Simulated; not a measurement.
## 1T-SiO2 monolayer: dipole of the cell against applied field, fitted and tested on a withheld row

System: 1T-SiO2 monolayer, 2 O and 1 Si in the cell. Cell as run: a = 2.686, b = 2.686, c = 19.835 Å, angles 90.0, 90.0, 120.0°, 3 atoms. From the study “1T-SiO2 monolayer in a perpendicular field”.

Method: plane-wave DFT, PBE-D4, built-in PAW; response to a field along the normal, atoms held. Semilocal functionals give gaps that are too small, and excitons are not included.

The table, with one value held back:

```csv
applied field (V/Å),dipole of the cell (e·Å)
-0.05,?
0,0.00000
0.05,0.00470
0.1,0.00941
0.2,0.01882
0.3,0.02823
```

**Question.** Fit the rows given and predict the dipole of the cell at applied field = -0.05 V/Å.

**Law.** In a weak field the induced dipole is proportional to the field, so the points should lie on a straight line whose intercept is the permanent dipole. In symbols, p = c0 + c1 F, with dipole of the cell in e·Å.

**Fit.** Least squares on 5 rows: the means are 0.13 for F and 0.012232 for the value; the sums about the means are Sxx = 0.058 and Sxy = 0.0054582. So c1 = Sxy/Sxx = 0.0941069 and c0 = 0.012232 − c1 × 0.13 = -1.8966e-6.

```csv
applied field (V/Å),computed,fit,computed − fit
0,0.00000,-0.000002,0.000002
0.05,0.00470,0.004703,-0.000003
0.1,0.00941,0.009409,0.000001
0.2,0.01882,0.018819,0.000001
0.3,0.02823,0.028230,0.000000
```

The slope, 0.0941 e Å²/V, is the response of the cell; times 14.40 eV Å it is a polarisability volume α of 1.36 Å³. Over the cell's area of 6.249 Å², 4πα/A = 2.73 Å, which in a slab model is d (1 − 1/ε).

**Prediction.** At applied field = -0.05 V/Å the law predicts -0.004707 e·Å. The computed value is -0.00470 e·Å, within one unit of its last digit of the prediction. The row lies beyond the fitted rows, so this is an extrapolation. The miss is of the size of the rounding of the printed values.

Wall times in the study that this comes from, which may hold more runs than are used here (PBE-D4, SiO2, 3 atoms, k-mesh 24×24×1, cutoff 420 eV), all on 2 threads of Intel Xeon 6975P-C (Granite Rapids), shared host:

| run | runs | wall time |
| --- | --- | --- |
| SCF, bands and DOS | 2 | 18 s each |
| SCF and bands | 4 | 7 to 7.8 s each |

[Logs are printed without paths, hosts, clocks, repeated set-up lines and the standing remarks that a program may print on its own settings, such as how far it seeks lower states.]

[Hosts, paths, dates, database ids (printed as entryN), source tags and the programs' standing remarks are cut or masked in the printed files.]

[Maps of the electrostatic potential energy from the program leave out the sawtooth potential of an applied field or a dipole correction, so their vacuum need not be flat; planar profiles and work functions include it.]
